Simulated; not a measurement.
Computed results, one entry a study.

```
The stack of 1T-PtSe2 under 1T-CaCl2, shifted by a third of the diagonal between
1.0
     3.81730    0.00000    0.00000
    -1.90865    3.30588    0.00000
     0.00000    0.00000   47.22685
Se Pt Cl Ca
2 1 2 1
Direct
  0.66667 0.33333 0.40867
  0.33333 0.66667 0.46208
  0.00000 0.00000 0.43544
  0.00000 0.00000 0.52624
  0.66667 0.33333 0.59133
  0.33333 0.66667 0.55868
# method: plane-wave DFT, PBE-D3(BJ), built-in PAW (and 2 further levels or steps)
# program: unnamed code
# settings of one run: cutoff 420 eV, 24×24×1 k-mesh, Fermi-Dirac occupations, smearing width 0.05 eV, 2 layers, stack of 1T-PtSe2 under 1T-CaCl2, shifted by a third of the diagonal, gates two, opposite, displacement field 0, distance from the layer to a gate 6 Å
# cost: 9 runs, 15 min in all on 4 threads of Arm Neoverse V1, shared host (the runs of this entry)
# notes: The program’s warnings: xc potential rough in thin density. Spin-orbit coupling is left out, which matters for the bands of elements this heavy.
# gap with uncharged gates: 1.27 eV
# electrostatic distance between the gates: 12.0 Å
# geometric distance between the gates: 20.6 Å
# gap at 5.43 V/nm: 1.26 eV
```

[Logs are printed without paths, hosts, clocks, repeated set-up lines and the standing remarks that a program may print on its own settings, such as how far it seeks lower states.]

[Hosts, paths, dates, database ids (printed as entryN), source tags and the programs' standing remarks are cut or masked in the printed files.]

[Maps of the electrostatic potential energy from the program leave out the sawtooth potential of an applied field or a dipole correction, so their vacuum need not be flat; planar profiles and work functions include it.]
